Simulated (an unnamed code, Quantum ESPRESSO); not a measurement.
# Band offsets of the InAs/MgSe(110) superlattice, 5 + 5 layers, a = 5.968 Å, part 3 of 7

How do the band edges meet in the InAs/MgSe(110) superlattice, 5 + 5 layers, a = 5.968 Å?

Quantum ESPRESSO 7.5; plane-wave DFT, LDA, GBRV ultrasoft pseudopotentials; cross-check by the unnamed code with PAW datasets.

So far. Step 3 (Self-consistent run of bulk InAs): The run needed 8 iterations to bring the estimated error under 1e-07 Ry. Step 4 (Band structure of bulk InAs): By band count these two levels touch or overlap: there is no gap, and they are no band edges.

### Step 7. SCF with pw.x of bulk MgSe

System of this step: MgSe, zinc blende at a = 5.968 Å. The structure is cubic, space group F-43m (No. 216). Conventional cell: a = 5.968 Å, b = 5.968 Å, c = 5.968 Å, α = 90.00°, β = 90.00°, γ = 90.00°. Mg has 4 Se at 2.58 Å nearest. Se has 4 Mg at 2.58 Å nearest. Farther neighbours and most contacts between anions are not listed.

Contents of b.in:

```
&control
  prefix = 'b'
  outdir = './out'
  pseudo_dir = './pseudo'
  calculation = 'scf'
  tprnfor = .true.
/
&system
  ibrav = 0
  nat = 4
  ntyp = 2
  ecutwfc = 40
  ecutrho = 200
  occupations = 'smearing'
  smearing = 'fd'
  degauss = 0.002
/
&electrons
  conv_thr = 1e-07
  mixing_beta = 0.5
  electron_maxstep = 120
/
ATOMIC_SPECIES
  Mg  24.3050  mg_lda_v1.4.uspp.F.UPF
  Se  78.9710  se_lda_v1.uspp.F.UPF
CELL_PARAMETERS angstrom
  5.96800000000000 0.00000000000000 0.00000000000000
  0.00000000000000 4.22001327012132 0.00000000000000
  0.00000000000000 0.00000000000000 4.22001327012132
ATOMIC_POSITIONS crystal
  Mg  0.000000000000 0.000000000000 0.000000000000
  Se  0.250000000000 0.500000000000 0.000000000000
  Mg  0.500000000000 0.500000000000 0.500000000000
  Se  0.750000000000 0.000000000000 0.500000000000
K_POINTS automatic
  6 8 8 0 0 0
```

The run is started by

```bash
$ OMP_NUM_THREADS=1 mpirun -n 4 pw.x -nk 4 -in b.in > b.out
```

What it wrote:

```text
[banner, memory and clock lines left out]
Program PWSCF v.7.5 starts

          URL

     Found identity + ( -0.5000 -0.5000 -0.5000) symmetry
     This is a supercell, fractional translations are disabled
     Message from routine setup:
     using ibrav=0 with symmetry is DISCOURAGED, use correct ibrav instead

     G-vector sticks info

     bravais-lattice index     =            0
     lattice parameter (alat)  =      11.2779  a.u.
     unit-cell volume          =     717.2211 (a.u.)^3
     number of atoms/cell      =            4
     number of atomic types    =            2
     number of electrons       =        32.00
     number of Kohn-Sham states=           20
     kinetic-energy cutoff     =      40.0000  Ry
     charge density cutoff     =     200.0000  Ry
     scf convergence threshold =      1.0E-07
     mixing beta               =       0.5000
     number of iterations used =            8  plain     mixing
     Exchange-correlation= SLA  PZ   NOGX NOGC
                           (   1   1   0   0   0   0   0)

     celldm(1)=  11.277886  celldm(2)=   0.000000  celldm(3)=   0.000000
     celldm(4)=   0.000000  celldm(5)=   0.000000  celldm(6)=   0.000000

     crystal axes: (cart. coord. in units of alat)
               a(1) = (   1.000000   0.000000   0.000000 )
               a(2) = (   0.000000   0.707107   0.000000 )
               a(3) = (   0.000000   0.000000   0.707107 )

     reciprocal axes: (cart. coord. in units 2 pi/alat)
               b(1) = (  1.000000  0.000000  0.000000 )
               b(2) = (  0.000000  1.414214  0.000000 )
               b(3) = (  0.000000  0.000000  1.414214 )

     PseudoPot. # 1 for Mg read from file:
     ./pseudo/mg_lda_v1.4.uspp.F.UPF
     Pseudo is Ultrasoft, Zval = 10.0
     Generated by new atomic code, or converted to UPF format
     Using radial grid of  821 points,  7 beta functions with:
                l(1) =   0
                l(2) =   0
                l(3) =   0
                l(4) =   1
                l(5) =   1
                l(6) =   2
                l(7) =   2
     Q(r) pseudized with  8 coefficients,  rinner =    1.200   1.200   1.200
                                                       1.200   1.200

     PseudoPot. # 2 for Se read from file:
     ./pseudo/se_lda_v1.uspp.F.UPF
     Pseudo is Ultrasoft + core correction, Zval =  6.0
     Generated by new atomic code, or converted to UPF format
     Using radial grid of  877 points,  6 beta functions with:
                l(1) =   0
                l(2) =   0
                l(3) =   1
                l(4) =   1
                l(5) =   2
                l(6) =   2
     Q(r) pseudized with  8 coefficients,  rinner =    1.300   1.300   1.300
                                                       1.300   1.300

     atomic species   valence    mass     pseudopotential
     Mg               10.00    24.30500     Mg( 1.00)
     Se                6.00    78.97100     Se( 1.00)

      8 Sym. Ops. (no inversion) found

   Cartesian axes

     site n.     atom                  positions (alat units)
         1        Mg     tau(   1) = (   0.0000000   0.0000000   0.0000000  )
         2        Se     tau(   2) = (   0.2500000   0.3535534   0.0000000  )
         3        Mg     tau(   3) = (   0.5000000   0.3535534   0.3535534  )
         4        Se     tau(   4) = (   0.7500000   0.0000000   0.3535534  )

     number of k points=    60  Fermi-Dirac smearing, width (Ry)=  0.0020
                       cart. coord. in units 2pi/alat
        k(    1) = (   0.0000000   0.0000000   0.0000000), wk =   0.0052083
        k(    2) = (   0.0000000   0.0000000   0.1767767), wk =   0.0208333
        k(    3) = (   0.0000000   0.0000000   0.3535534), wk =   0.0208333
        k(    4) = (   0.0000000   0.0000000   0.5303301), wk =   0.0208333
        k(    5) = (   0.0000000   0.0000000  -0.7071068), wk =   0.0104167
        k(    6) = (   0.0000000   0.1767767   0.1767767), wk =   0.0208333
        k(    7) = (   0.0000000   0.1767767   0.3535534), wk =   0.0416667
        k(    8) = (   0.0000000   0.1767767   0.5303301), wk =   0.0416667
        k(    9) = (   0.0000000   0.1767767  -0.7071068), wk =   0.0208333
        k(   10) = (   0.0000000   0.3535534   0.3535534), wk =   0.0208333
        k(   11) = (   0.0000000   0.3535534   0.5303301), wk =   0.0416667
        k(   12) = (   0.0000000   0.3535534  -0.7071068), wk =   0.0208333
        k(   13) = (   0.0000000   0.5303301   0.5303301), wk =   0.0208333
        k(   14) = (   0.0000000   0.5303301  -0.7071068), wk =   0.0208333
        k(   15) = (   0.0000000  -0.7071068  -0.7071068), wk =   0.0052083
        k(   16) = (   0.1666667   0.0000000   0.0000000), wk =   0.0104167
        k(   17) = (   0.1666667   0.0000000   0.1767767), wk =   0.0416667
        k(   18) = (   0.1666667   0.0000000   0.3535534), wk =   0.0416667
        k(   19) = (   0.1666667   0.0000000   0.5303301), wk =   0.0416667
        k(   20) = (   0.1666667   0.0000000  -0.7071068), wk =   0.0208333
        k(   21) = (   0.1666667   0.1767767   0.1767767), wk =   0.0416667
        k(   22) = (   0.1666667   0.1767767   0.3535534), wk =   0.0833333
        k(   23) = (   0.1666667   0.1767767   0.5303301), wk =   0.0833333
        k(   24) = (   0.1666667   0.1767767  -0.7071068), wk =   0.0416667
        k(   25) = (   0.1666667   0.3535534   0.3535534), wk =   0.0416667
        k(   26) = (   0.1666667   0.3535534   0.5303301), wk =   0.0833333
        k(   27) = (   0.1666667   0.3535534  -0.7071068), wk =   0.0416667
        k(   28) = (   0.1666667   0.5303301   0.5303301), wk =   0.0416667
        k(   29) = (   0.1666667   0.5303301  -0.7071068), wk =   0.0416667
        k(   30) = (   0.1666667  -0.7071068  -0.7071068), wk =   0.0104167
        k(   31) = (   0.3333333   0.0000000   0.0000000), wk =   0.0104167
        k(   32) = (   0.3333333   0.0000000   0.1767767), wk =   0.0416667
        k(   33) = (   0.3333333   0.0000000   0.3535534), wk =   0.0416667
        k(   34) = (   0.3333333   0.0000000   0.5303301), wk =   0.0416667
        k(   35) = (   0.3333333   0.0000000  -0.7071068), wk =   0.0208333
        k(   36) = (   0.3333333   0.1767767   0.1767767), wk =   0.0416667
        k(   37) = (   0.3333333   0.1767767   0.3535534), wk =   0.0833333
        k(   38) = (   0.3333333   0.1767767   0.5303301), wk =   0.0833333
        k(   39) = (   0.3333333   0.1767767  -0.7071068), wk =   0.0416667
        k(   40) = (   0.3333333   0.3535534   0.3535534), wk =   0.0416667
[...]
k = 0.3333 0.0000 0.5303 (  3048 PWs)   bands (ev):

   -71.0479 -71.0478 -38.4828 -38.4826 -38.4819 -38.4818 -38.4817 -38.4817
    -8.5732  -8.4252  -0.4232  -0.1842   1.6927   2.1107   2.2926   2.3413
     6.6819   7.2933   8.6707   9.6035

          k = 0.3333 0.0000-0.7071 (  3040 PWs)   bands (ev):

   -71.0479 -71.0478 -38.4828 -38.4828 -38.4818 -38.4818 -38.4818 -38.4817
    -8.4688  -8.4688  -0.4737  -0.4737   2.0178   2.0178   2.2618   2.2618
     6.9184   6.9184   9.0901   9.0903

          k = 0.3333 0.1768 0.1768 (  3057 PWs)   bands (ev):

   -71.0479 -71.0478 -38.4826 -38.4821 -38.4820 -38.4818 -38.4817 -38.4816
    -8.7682  -8.4546   0.0757   0.8963   1.4324   1.8279   2.0463   2.5076
     6.8886   7.2362   8.3486   8.9937

          k = 0.3333 0.1768 0.3536 (  3056 PWs)   bands (ev):

   -71.0479 -71.0478 -38.4826 -38.4823 -38.4820 -38.4818 -38.4817 -38.4816
    -8.6673  -8.4200  -0.0811   0.3898   1.2588   1.9303   1.9562   2.4480
     7.1121   7.7553   8.5513   9.2244

          k = 0.3333 0.1768 0.5303 (  3060 PWs)   bands (ev):

   -71.0479 -71.0478 -38.4827 -38.4826 -38.4820 -38.4818 -38.4817 -38.4817
    -8.5422  -8.4041  -0.3397  -0.1323   1.4336   2.0001   2.0495   2.2245
     7.1041   7.6487   8.4096   9.0029

          k = 0.3333 0.1768-0.7071 (  3062 PWs)   bands (ev):

   -71.0479 -71.0478 -38.4828 -38.4827 -38.4819 -38.4818 -38.4818 -38.4817
    -8.4431  -8.4431  -0.3989  -0.3989   1.7871   1.7871   2.1128   2.1128
     7.2392   7.2392   8.7156   8.7156

          k = 0.3333 0.3536 0.3536 (  3066 PWs)   bands (ev):

   -71.0479 -71.0478 -38.4826 -38.4824 -38.4822 -38.4819 -38.4818 -38.4817
    -8.5749  -8.3801   0.0153   0.2709   0.8355   1.5326   1.9597   2.2752
     7.7954   7.8193   8.6203   8.8549

          k = 0.3333 0.3536 0.5303 (  3070 PWs)   bands (ev):

   -71.0479 -71.0478 -38.4827 -38.4826 -38.4822 -38.4820 -38.4818 -38.4818
    -8.4629  -8.3543  -0.1163  -0.0266   0.8735   1.4224   1.9619   1.9969
     7.3558   7.6299   8.6157   9.0748

          k = 0.3333 0.3536-0.7071 (  3066 PWs)   bands (ev):

   -71.0479 -71.0478 -38.4827 -38.4827 -38.4821 -38.4820 -38.4819 -38.4818
    -8.3792  -8.3792  -0.2067  -0.2067   1.2183   1.2183   1.9049   1.9049
     7.2976   7.2976   8.8351   8.8352

          k = 0.3333 0.5303 0.5303 (  3073 PWs)   bands (ev):

   -71.0479 -71.0478 -38.4827 -38.4826 -38.4823 -38.4821 -38.4819 -38.4819
    -8.3717  -8.3112  -0.0144   0.0416   0.6026   1.1239   1.6657   1.7933
     7.0301   7.4166   8.6828   9.1525

          k = 0.3333 0.5303-0.7071 (  3068 PWs)   bands (ev):

   -71.0479 -71.0478 -38.4827 -38.4827 -38.4822 -38.4821 -38.4820 -38.4819
    -8.3128  -8.3128  -0.0459  -0.0459   0.9029   0.9029   1.5807   1.5807
     7.0958   7.0958   8.7844   8.7844

          k = 0.3333-0.7071-0.7071 (  3072 PWs)   bands (ev):

   -71.0479 -71.0478 -38.4827 -38.4827 -38.4822 -38.4822 -38.4821 -38.4819
    -8.2845  -8.2845  -0.0397  -0.0396   0.9977   0.9977   1.2972   1.2972
     7.0499   7.0499   8.5793   8.5793

          k =-0.5000 0.0000 0.0000 (  3046 PWs)   bands (ev):

   -71.0479 -71.0478 -38.4822 -38.4821 -38.4818 -38.4818 -38.4817 -38.4817
    -8.6719  -8.6719   0.7074   0.7074   2.0147   2.0147   2.0147   2.0147
     7.0241   7.0241   8.0991   8.0991

          k =-0.5000 0.0000 0.1768 (  3064 PWs)   bands (ev):

   -71.0479 -71.0478 -38.4823 -38.4822 -38.4818 -38.4818 -38.4817 -38.4817
    -8.6433  -8.6433   0.5086   0.5086   1.9916   1.9916   2.0492   2.0492
     7.1975   7.1975   8.3957   8.3958

          k =-0.5000 0.0000 0.3536 (  3066 PWs)   bands (ev):

   -71.0479 -71.0478 -38.4825 -38.4825 -38.4818 -38.4818 -38.4817 -38.4817
    -8.5722  -8.5722   0.0285   0.0285   2.0529   2.0529   2.1357   2.1358
     7.1571   7.1571   8.9526   8.9527

          k =-0.5000 0.0000 0.5303 (  3044 PWs)   bands (ev):

   -71.0479 -71.0478 -38.4828 -38.4827 -38.4818 -38.4818 -38.4817 -38.4817
    -8.4978  -8.4978  -0.4162  -0.4162   2.1935   2.1935   2.2276   2.2276
     6.8017   6.8017   9.2145   9.2146

          k =-0.5000 0.0000-0.7071 (  3076 PWs)   bands (ev):

   -71.0479 -71.0478 -38.4829 -38.4828 -38.4818 -38.4817 -38.4817 -38.4817
    -8.4659  -8.4659  -0.5893  -0.5893   2.2674   2.2674   2.2674   2.2674
     6.6139   6.6139   9.4356   9.4356

          k =-0.5000 0.1768 0.1768 (  3078 PWs)   bands (ev):

   -71.0479 -71.0478 -38.4824 -38.4823 -38.4819 -38.4818 -38.4817 -38.4817
    -8.6151  -8.6151   0.4118   0.4118   1.7180   1.7180   2.2124   2.2124
     7.5104   7.5104   8.5153   8.5153

          k =-0.5000 0.1768 0.3536 (  3066 PWs)   bands (ev):

   -71.0479 -71.0478 -38.4825 -38.4825 -38.4820 -38.4818 -38.4817 -38.4817
    -8.5450  -8.5450   0.0628   0.0628   1.6127   1.6127   2.2830   2.2830
     7.5847   7.5848   8.7861   8.7861

          k =-0.5000 0.1768 0.5303 (  3056 PWs)   bands (ev):

   -71.0479 -71.0478 -38.4827 -38.4827 -38.4819 -38.4818 -38.4817 -38.4817
    -8.4717  -8.4717  -0.3385  -0.3385   1.7619   1.7619   2.2562   2.2562
     7.2384   7.2384   8.8738   8.8738

          k =-0.5000 0.1768-0.7071 (  3048 PWs)   bands (ev):

   -71.0479 -71.0478 -38.4828 -38.4828 -38.4819 -38.4818 -38.4818 -38.4817
    -8.4403  -8.4403  -0.5031  -0.5031   1.9044   1.9044   2.1838   2.1838
     7.0770   7.0771   8.8392   8.8393

          k =-0.5000 0.3536 0.3536 (  3076 PWs)   bands (ev):

   -71.0479 -71.0478 -38.4825 -38.4825 -38.4821 -38.4820 -38.4817 -38.4817
    -8.4775  -8.4775   0.0653   0.0653   1.1462   1.1462   2.2452   2.2452
     7.9489   7.9489   8.7861   8.7862

          k =-0.5000 0.3536 0.5303 (  3062 PWs)   bands (ev):

   -71.0479 -71.0478 -38.4827 -38.4826 -38.4821 -38.4820 -38.4818 -38.4818
    -8.4071  -8.4071  -0.1340  -0.1340   1.1152   1.1152   2.0681   2.0681
     7.8243   7.8243   8.5793   8.5794

          k =-0.5000 0.3536-0.7071 (  3060 PWs)   bands (ev):

   -71.0479 -71.0478 -38.4827 -38.4827 -38.4821 -38.4820 -38.4819 -38.4818
    -8.3770  -8.3770  -0.2629  -0.2629   1.2328   1.2328   1.9260   1.9260
     7.8654   7.8654   8.2790   8.2790

          k =-0.5000 0.5303 0.5303 (  3080 PWs)   bands (ev):

   -71.0479 -71.0478 -38.4826 -38.4826 -38.4823 -38.4822 -38.4819 -38.4818
    -8.3399  -8.3399   0.0439   0.0439   0.7395   0.7395   1.7453   1.7453
     7.7750   7.7750   8.9303   8.9304

          k =-0.5000 0.5303-0.7071 (  3076 PWs)   bands (ev):

   -71.0479 -71.0478 -38.4827 -38.4826 -38.4823 -38.4822 -38.4820 -38.4819
    -8.3112  -8.3112   0.0346   0.0346   0.7697   0.7697   1.5258   1.5258
     7.7565   7.7565   8.9390   8.9390

          k =-0.5000-0.7071-0.7071 (  3080 PWs)   bands (ev):

   -71.0479 -71.0478 -38.4826 -38.4826 -38.4822 -38.4822 -38.4821 -38.4819
    -8.2831  -8.2831   0.1337   0.1338   0.7514   0.7514   1.2300   1.2300
     7.6881   7.6882   9.5569   9.5569

     the Fermi energy is     3.5326 ev

!    total energy              =    -336.86068525 Ry
     estimated scf accuracy    <          2.5E-09 Ry
     smearing contrib. (-TS)   =      -0.00000000 Ry
     internal energy E=F+TS    =    -336.86068525 Ry

     The total energy is F=E-TS. E is the sum of the following terms:
     one-electron contribution =    -235.23943006 Ry
     hartree contribution      =     117.57794534 Ry
     xc contribution           =     -91.55584791 Ry
     ewald contribution        =    -127.64335262 Ry

     convergence has been achieved in   7 iterations

     Forces acting on atoms (cartesian axes, Ry/au):

     atom    1 type  1   force =     0.00000000    0.00000000    0.00000000
     atom    2 type  2   force =     0.00000397    0.00000000    0.00000000
     atom    3 type  1   force =     0.00000000    0.00000000    0.00000000
     atom    4 type  2   force =    -0.00000397    0.00000000    0.00000000

     Total force =     0.000006     Total SCF correction =     0.000055
     SCF correction compared to forces is large: reduce conv_thr to get better values

     XML data file, charge density, pseudopotentials, collected wavefunctions

```

Numbers from this step:

- free energy: -4583.2231 eV
- Fermi energy: 3.533 eV

[end of part 3 of 7]

[Logs are printed without paths, hosts, clocks, repeated set-up lines and the standing remarks that a program may print on its own settings, such as how far it seeks lower states.]

[Hosts, paths, dates, database ids (printed as entryN), source tags and the programs' standing remarks are cut or masked in the printed files.]

[Maps of the electrostatic potential energy from the unnamed code leave out the sawtooth potential of an applied field or a dipole correction, so their vacuum need not be flat; planar profiles and work functions include it.]
